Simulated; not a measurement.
Entries from a set of simulations; values are calculated unless marked as measured.

```
BaNiPt in the AlB2 type: phonon-mediated transition temperature
1.0
     4.17127    0.00000    0.00000
    -2.08563    3.61242    0.00000
     0.00000    0.00000    4.54823
Ba Pt Ni
1 1 1
Direct
  0.00000 0.00000 0.00000
  0.33333 0.66667 0.50000
  0.66667 0.33333 0.50000
# method: DFT PBEsol, scalar-relativistic, plane waves, PAW; PAW set soft_1
# program: unnamed code
# settings of one run: cutoff 420 eV, 6×6×6 k-mesh, Methfessel-Paxton occupations, smearing width 0.2 eV, 18×18×12 scattering mesh, 3×3×2 q-mesh, PAW set soft 1
# cost: 8 runs, 25 min in all on 4 threads of Intel Xeon Platinum 8488C (Sapphire Rapids), shared host (the runs of this entry)
# notes: The structure was built from a prototype and need not be the compound’s stable phase. This run has no spin polarisation, although Ni can carry a moment. The program’s warnings: eigensolver not converged and phonon interpolation lacks quadrupole term. The resistivity is not converged: the component that moves most changes by 37 % between the two finest meshes at 300 K. No spin–orbit coupling, which matters for Pt. The structure is a hand-built model. By the run’s own test λ is not converged in the fine mesh: it moves by 17 % between the two finest, and by up to 48 % in the other runs. The run’s transport test calls it not converged in the mesh; [rest of the remark cut]
# meshes: q 3×3×2, k 6×6×6, scattering 18×18×12
# coupling constant λ: 0.0701
# log mean phonon energy ħω_log: 12.5 meV
```

[Logs are printed without paths, hosts, clocks, repeated set-up lines and the standing remarks that a program may print on its own settings, such as how far it seeks lower states.]

[Hosts, paths, dates, database ids (printed as entryN), source tags and the programs' standing remarks are cut or masked in the printed files.]
